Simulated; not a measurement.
**The stack of 2H-WSSe under 1T-HfO2, shifted by two thirds of the diagonal under a gate**

How does the stack of 2H-WSSe under 1T-HfO2, shifted by two thirds of the diagonal take up charge from its gate?

Program: an electronic-structure code. Level of theory: plane-wave DFT, PBEsol-D3(BJ), built-in PAW. Results are calculated unless marked as measured.

This is a report of a sequence of runs, with most program output left out.

**1. Set-up**

The cell holds 6 atoms: 1 Se, 1 W, 1 S, 2 O and 1 Hf. Cell: a = 3.245 Å, b = 3.245 Å, c = 49.173 Å, α = 90.0°, β = 90.0°, γ = 120.0°. Regions: layer 1: 2H-WSSe, 3 atoms (1 Se, 1 W and 1 S); layer 2: 1T-HfO2, 3 atoms (2 O and 1 Hf). Vacuum lies along c.

Coordinates:

```cif
data_structure
_symmetry_space_group_name_H-M 'P 1'
_symmetry_Int_Tables_number 1
_cell_length_a 3.2450
_cell_length_b 3.2450
_cell_length_c 49.1734
_cell_angle_alpha 90.000
_cell_angle_beta 90.000
_cell_angle_gamma 120.000
_cell_volume 448.43
loop_
_atom_site_label
_atom_site_type_symbol
_atom_site_fract_x
_atom_site_fract_y
_atom_site_fract_z
_atom_site_occupancy
Se1 Se 0.33333 0.66667 0.40774 1
W2 W 0.00000 0.00000 0.44660 1
S3 S 0.33333 0.66667 0.48105 1
O4 O 0.33333 0.66667 0.54104 1
Hf5 Hf 0.66667 0.33333 0.56665 1
O6 O 0.00000 0.00000 0.59226 1
```

**2. Relaxation**

The starting cell is a guess, so the in-plane lattice and the atoms are relaxed first, with the slab cut off from its images along the normal.

Input file input.yaml:

```yaml
crystal:
  lattice:
    - [3.245, 0.0, 0.0]
    - [-1.6225, 2.8102524353, 0.0]
    - [0.0, 0.0, 49.1734036856]
  atoms:
    - { symbol: Se, position: [0.3333333333, 0.6666666667, 0.4077407399] }
    - { symbol: W, position: [0.0, 0.0, 0.4465975159] }
    - { symbol: S, position: [0.3333333333, 0.6666666667, 0.4810489215] }
    - { symbol: O, position: [0.3333333333, 0.6666666667, 0.5410407012] }
    - { symbol: Hf, position: [0.6666666667, 0.3333333333, 0.5666499806] }
    - { symbol: O, position: [0.0, 0.0, 0.5922592601] }
  periodic: [true, true, false]
kpoints:
  mp_grid: { grid: [12, 12, 1] }
hamiltonian:
  xc: pbesol
  dispersion: d3bj
scf:
  occupations: { method: fermi_dirac, width: 0.05 }
  convergence: { dr2_threshold: 1.0e-09 }
relax:
  f_tol: 0.004
  max_steps: 90
  cell: {}
output:
  write_potential: true
  write_density: true
  volumetric_format: npy
```

On the command line:

```console
> dft run input.yaml --threads 4 --pin off --max-ram 12288MiB --backend cpu --events-out ev --progress --plain --runs-dir out
```

Elapsed: 3.1 min, on 4 threads of Intel Xeon Platinum 8259CL at 2.50GHz (Skylake/Cascade Lake), shared host; peak memory 1.1 GiB.

Step by step:

```csv
step,energy less that of the first step (eV),largest force component (eV/Å),volume (Å³)
1,0.0000,4.3285,448.43
2,-1.9098,1.7587,442.05
3,-2.1162,0.7268,428.82
4,-2.1482,0.1313,436.71
5,-2.1534,0.0323,435.45
6,-2.1544,0.0102,434.97
7,-2.1544,0.0010,435.13
8*,-2.1495,0.0011,435.13
9,-2.1496,0.0025,434.85
10*,-2.1495,0.0024,434.85
```

Relaxation steps marked * repeat the geometry before them on a plane-wave basis chosen anew for their cell, so energy and pressure can jump there.

Forces are held to the 6 operations that the run works with; a distortion that breaks them can't arise in this run.

```
cell as run  before  after  change
      a (Å)   3.245  3.195  -1.5 %
      b (Å)   3.245  3.195  -1.5 %
```

The atoms that moved most (Å, along periodic axes as changes of fractional coordinates times the final cell, across vacuum about the mean position):

```csv
atom,dx,dy,dz,length
O6,0.000,0.000,-0.400,0.400
Se1,0.000,0.000,0.305,0.305
O4,0.000,0.000,0.171,0.171
Hf5,0.000,0.000,-0.117,0.117
W2,0.000,0.000,0.101,0.101
S3,0.000,0.000,-0.061,0.061
```

Final coordinates:

```xyz
6
Lattice="3.1955 0.0000 0.0000 -1.5977 2.7674 0.0000 0.0000 0.0000 49.1734" Properties=species:S:1:pos:R:3
Se    0.0000    1.8449   20.3547
W     0.0000    0.0000   22.0618
S     0.0000    1.8449   23.5941
O     0.0000    1.8449   26.7763
Hf    1.5977    0.9225   27.7475
O     0.0000    0.0000   28.7234
```

The lattice constant a goes from 3.245 to 3.195 Å.

**3. Gated layer, added electrons 0, start network**

The slab is cut off from its images along the normal. A charged sheet stands for each gate, the layer takes the opposite charge, and a barrier ahead of the sheet keeps electrons from leaking to it. The uncharged case sets the zero; a dense mesh is needed because few carriers fill a small part of the zone.

The cell differs from the one that the last finished run ended in (c 49.173 → 47.469 Å).

Input file input.yaml:

```yaml
crystal:
  lattice:
    - [3.1954975007, 0.0, 0.0]
    - [-1.5977487504, 2.7673820133, 0.0]
    - [0.0, 0.0, 47.4687361948]
  atoms:
    - { symbol: Se, position: [0.3333333333, 0.6666666667, 0.411850021] }
    - { symbol: W, position: [0.0, 0.0, 0.4478119265] }
    - { symbol: S, position: [0.3333333333, 0.6666666667, 0.4800928078] }
    - { symbol: O, position: [0.3333333333, 0.6666666667, 0.5471303398] }
    - { symbol: Hf, position: [0.6666666667, 0.3333333333, 0.5675903947] }
    - { symbol: O, position: [0.0, 0.0, 0.588149979] }
  periodic: [true, true, false]
  symmetry: { detect: true }
kpoints:
  mp_grid: { grid: [54, 54, 1] }
  band_path:
    path: [[0, 0, 0], [0.5, 0, 0], [0.33333333, 0.33333333, 0], [0, 0, 0]]
    npoints: 16
hamiltonian:
  xc: pbesol
  dispersion: d3bj
scf:
  occupations: { method: fermi_dirac, width: 0.02585 }
  convergence: { dr2_threshold: 1.0e-10 }
output:
  forces: true
  eigenvalues: true
  dos: { projected: true, e_range: [-3, 3], de: 0.01 }
  write_potential: true
  write_density: true
  volumetric_format: npy
  elf: true
external_charges:
  - { charge: 0, barrier: 10, axis: 3, height: 30.419, sigma: 0.25 }
```

Elapsed: 5.4 min, on 4 threads; peak memory 3.4 GiB; 21 min of CPU time.

Numbers from this step:

| Item | Value |
| --- | --- |
| gap on the k-mesh | 1.824 eV |
| gap along the path | 1.824 eV |
| smallest direct gap along the path | 1.873 eV |
| gap, the smaller of path and mesh | 1.824 eV |
| potential beyond the upper barrier and gate, less the barrier, from the Fermi level | 4.717 eV |

Running mean over a fixed 2.5 Å (it still follows the layers) of the planar mean; beyond a gate it holds the 10 eV model barrier. Electron's electrostatic potential energy less the Fermi level against z:

```
z (Å)  electron's electrostatic potential energy less the Fermi level (eV)
    4                                                                 4.21
    5                                                                 4.21
    6                                                                 4.21
    7                                                                 4.21
    8                                                                 4.21
    9                                                                 4.21
   10                                                                 4.21
   11                                                                 4.21
   12                                                                 4.21
   13                                                                 4.21
   14                                                                 4.21
   15                                                                 4.21
   16                                                                 4.20
   17                                                                 4.05
   18                                                                 1.83
   19                                                                -2.34
   20                                                                -8.26
   21                                                                -11.3
   22                                                                -11.5
   23                                                                -4.55
   24                                                                0.637
   25                                                                0.130
   26                                                                -7.13
   27                                                                -11.9
   28                                                                -6.25
   29                                                                 1.35
   30                                                                 7.91
   31                                                                 12.0
   32                                                                 14.7
   33                                                                 14.7
   34                                                                 14.7
   35                                                                 14.7
   36                                                                 14.7
   37                                                                 14.7
   38                                                                 14.7
   39                                                                 14.7
   40                                                                 14.7
   41                                                                 14.7
   42                                                                 14.7
   43                                                                 14.7
```

The density of states has structure finer than the step of the table below, so its rows give means over 0.2 eV, whole bins alone (the curve runs from -3 to 2.92 eV). Peaks (eV: height): -2.10: 7.16, -1.59: 6.59, 1.75: 11.3, 1.89: 12.4, 2.02: 9.72, 2.25: 6.68, 2.35: 6.09.

Table of density of states by energy, zero at the Fermi level of the run, which the smearing sets inside the gap; means over each step:

```
energy (eV)  density of states (states/eV a cell)
       -2.8                                  3.46
       -2.6                                  3.14
       -2.4                                  2.64
       -2.2                                  2.58
       -2.0                                  1.22
       -1.8                                  1.43
       -1.6                                  3.46
       -1.4                                  2.32
       -1.2                                  1.52
       -1.0                                 0.986
       -0.8                               0.00955
       -0.6                                     0
       -0.4                                     0
       -0.2                                     0
        0.0                                     0
        0.2                                     0
        0.4                                     0
        0.6                                     0
        0.8                                     0
        1.0                                  1.53
        1.2                                  2.74
        1.4                                  2.39
        1.6                                  2.44
        1.8                                  7.78
        2.0                                  8.21
        2.2                                  5.59
        2.4                                  4.80
        2.6                                  3.35
        2.8                                  3.91
```

Projected DOS per atom over height of the atomic layer and energy from the Fermi level. Layers: Se W S O Hf O from below.

Ten even steps from '_' (0.00 states/eV) to '@' (3.32 states/eV), each cell a mean:
```
..--..__==__
..==..__--__
..##::__--__
..%%::__@@__
..**..__==__
..==________
..==________
__..________
____________
____________
____________
____________
____________
____________
__..________
__--..______
..++::______
__::..______
::....______
--::..______
--::::______
==::--______
```
Columns: height of the atomic layer (Å) from 19.6 to 27.9 (not evenly spaced); rows upwards: energy from the Fermi level (eV) from -2.98 to 2.92.

The electronic bands at the labelled points (eV, zero at the Fermi level of the run, which the smearing sets inside the gap):

```csv
point,band 34,band 35,band 36,band 37,band 38,band 39,band 40,band 41
Γ,-3.10,-2.10,-2.10,-0.99,2.00,2.00,2.18,2.18
halfway,-3.34,-2.59,-2.43,-1.73,1.19,1.74,1.82,2.32
M,-3.69,-3.03,-1.81,-1.80,1.61,1.95,2.21,3.00
halfway,-3.76,-3.57,-3.01,-1.25,1.61,1.91,2.54,2.80
K,-4.24,-3.88,-3.19,-0.89,0.98,1.88,2.26,3.03
halfway,-3.24,-2.95,-2.28,-1.58,0.93,1.81,2.08,2.39
Γ,-3.10,-2.10,-2.10,-0.99,2.00,2.00,2.18,2.18
```

ELF in the ca plane at fractional y = 0.667, with atoms of Se and S and O within 0.2 Å of it. It is the smooth field of the valence electrons, not physical close to the nuclei.

Values, 5 rows by 16 columns, each cell a mean:
```
0.00 0.00 0.00 0.00 0.00 0.03 0.16 0.30 0.24 0.24 0.26 0.09 0.02 0.08 0.21 0.38
0.00 0.00 0.00 0.00 0.01 0.17 0.52 0.60 0.30 0.31 0.62 0.41 0.08 0.40 0.20 0.28
0.00 0.00 0.00 0.00 0.07 0.57 0.83 0.56 0.44 0.50 0.58 0.81 0.25 0.75 0.52 0.09
0.00 0.00 0.00 0.00 0.09 0.64 0.83 0.42 0.44 0.51 0.39 0.84 0.29 0.69 0.61 0.08
0.00 0.00 0.00 0.00 0.02 0.33 0.73 0.71 0.37 0.40 0.76 0.62 0.15 0.63 0.25 0.21
```
Columns run along c (16.0 Å, from fractional 0.26 to 0.60 of the cell), rows up along a (3.2 Å). Atoms in or near the plane, at fractional coordinates: Se at (0.41, 0.33), S at (0.48, 0.33), O at (0.55, 0.33).

Valence density in the ca plane at fractional y = 0.667, with atoms of Se and S and O within 0.2 Å of it. It is the smooth field of the valence electrons, not physical close to the nuclei.

Values in e/Å³, 5 rows by 16 columns, each cell a mean:
```
 0  0  0  0  1  1  0  0  0  0  1  1  0  0  0  0
 0  0  0  1  0  0  0  0  0  0  1  0  0  0  0  0
 0  0  1  8  0  1  1  0  0  3  1  0  0  0  0  0
 0  0  2 14  0  1  1  1  0  4  1  0  0  0  0  0
 0  0  0  1  0  0  1  0  0  1  0  0  0  0  0  0
```
Columns run along c (16.0 Å, from fractional 0.35 to 0.68 of the cell), rows up along a (3.2 Å). Atoms in or near the plane, at fractional coordinates: Se at (0.41, 0.33), S at (0.48, 0.33), O at (0.55, 0.33).

Electrostatic potential energy in the ca plane at fractional y = 0.667, with atoms of Se and S and O within 0.2 Å of it. With pseudopotentials it is smooth inside the atoms' cores, unlike the true potential.

Values in eV, 5 rows by 16 columns, each cell a mean:
```
  0   0   0   0   0  -1  -2  -5 -16 -17  -4  -1   0  -5 -20 -11
  0   0   0   0   0  -1  -5 -12 -12 -12 -10  -2   0  -5 -15  -9
  0   0   0   0   0  -1 -15 -21 -10 -12 -36 -12   0 -26 -14  -5
  0   0   0   0   0  -1 -16 -17 -11 -14 -38 -15   0 -34 -17  -4
  0   0   0   0   0  -1  -9 -18 -10 -11 -19  -4   0  -8 -12  -7
```
Columns run along c (16.0 Å, from fractional 0.26 to 0.60 of the cell; values clipped at the 3rd and 97th percentile), rows up along a (3.2 Å). Atoms in or near the plane, at fractional coordinates: Se at (0.41, 0.33), S at (0.48, 0.33), O at (0.55, 0.33).

The gap, the smaller of path and mesh, is 1.824 eV.

**4. Gated layer, added electrons 1×10¹³ per cm², start atoms**

input.yaml, the sections that differ from step 3:

```yaml
total_charge: -0.008843
kpoints:
  mp_grid: { grid: [54, 54, 1] }
output:
  forces: true
  eigenvalues: true
  write_potential: true
  write_density: true
  volumetric_format: npy
external_charges:
  - { charge: 0, barrier: 10, axis: 3, height: 30.419, sigma: 0.25 }
  - { charge: 0.008843, axis: 3, height: 31.919, sigma: 0.33 }
# crystal, hamiltonian, scf: as in step 3
```

The job ended after 6.9 min (4 threads; peak memory 3.3 GiB).

This step gave:

```
energy at zero smearing                                                             : -33293.6653 eV
potential beyond the upper barrier and gate, less the barrier, from the Fermi level : 2.895 eV
```

Force by atom:

```csv
atom,x (eV/Å),y (eV/Å),z (eV/Å),size
Se1,0.000,0.000,-0.015,0.015
W2,0.000,0.000,0.016,0.016
S3,0.000,0.000,-0.005,0.005
O4,0.000,0.000,0.083,0.083
Hf5,0.000,0.000,-0.171,0.171
O6,0.000,0.000,0.066,0.066
```

Against the uncharged case this takes +1.82 V.

**5. Gated layer, added electrons 2×10¹³ per cm², start atoms**

input.yaml, as its differences from that of step 4:

```diff
@@ -14,3 +14,3 @@
   symmetry: { detect: true }
-total_charge: -0.008843
+total_charge: -0.017686
 kpoints:
@@ -31,2 +31,2 @@
   - { charge: 0, barrier: 10, axis: 3, height: 30.419, sigma: 0.25 }
-  - { charge: 0.008843, axis: 3, height: 31.919, sigma: 0.33 }
+  - { charge: 0.017686, axis: 3, height: 31.919, sigma: 0.33 }
```

The job ended after 6.5 min (4 threads; peak memory 3.3 GiB).

Against the uncharged case this takes +2.75 V.

**6. Gated layer, added electrons 4×10¹³ per cm², start atoms**

input.yaml, as its differences from that of step 5:

```diff
@@ -14,3 +14,3 @@
   symmetry: { detect: true }
-total_charge: -0.017686
+total_charge: -0.035373
 kpoints:
@@ -31,2 +31,2 @@
   - { charge: 0, barrier: 10, axis: 3, height: 30.419, sigma: 0.25 }
-  - { charge: 0.017686, axis: 3, height: 31.919, sigma: 0.33 }
+  - { charge: 0.035373, axis: 3, height: 31.919, sigma: 0.33 }
```

The job ended after 6.5 min (4 threads; peak memory 3.3 GiB).

Against the uncharged case this takes +4.09 V.

**7. Gated layer, added electrons 7×10¹³ per cm², start atoms**

input.yaml, as its differences from that of step 6:

```diff
@@ -14,3 +14,3 @@
   symmetry: { detect: true }
-total_charge: -0.035373
+total_charge: -0.061902
 kpoints:
@@ -31,2 +31,2 @@
   - { charge: 0, barrier: 10, axis: 3, height: 30.419, sigma: 0.25 }
-  - { charge: 0.035373, axis: 3, height: 31.919, sigma: 0.33 }
+  - { charge: 0.061902, axis: 3, height: 31.919, sigma: 0.33 }
```

It took 5.8 min on 4 threads; peak memory 3.3 GiB.

Against the uncharged case this takes +5.95 V.

**8. Gated layer, added electrons 11×10¹³ per cm², start atoms**

input.yaml, as its differences from that of step 7:

```diff
@@ -14,3 +14,3 @@
   symmetry: { detect: true }
-total_charge: -0.061902
+total_charge: -0.097275
 kpoints:
@@ -31,2 +31,2 @@
   - { charge: 0, barrier: 10, axis: 3, height: 30.419, sigma: 0.25 }
-  - { charge: 0.061902, axis: 3, height: 31.919, sigma: 0.33 }
+  - { charge: 0.097275, axis: 3, height: 31.919, sigma: 0.33 }
```

Wall time 5.8 min (4 threads); peak memory 3.4 GiB.

Against the uncharged case this takes +8.38 V.

(Part 1 of 2 ends here.)

[Logs are printed without paths, hosts, clocks, repeated set-up lines and the standing remarks that a program may print on its own settings, such as how far it seeks lower states.]

[Hosts, paths, dates, database ids (printed as entryN), source tags and the programs' standing remarks are cut or masked in the printed files.]

[Maps of the electrostatic potential energy from the program leave out the sawtooth potential of an applied field or a dipole correction, so their vacuum need not be flat; planar profiles and work functions include it.]
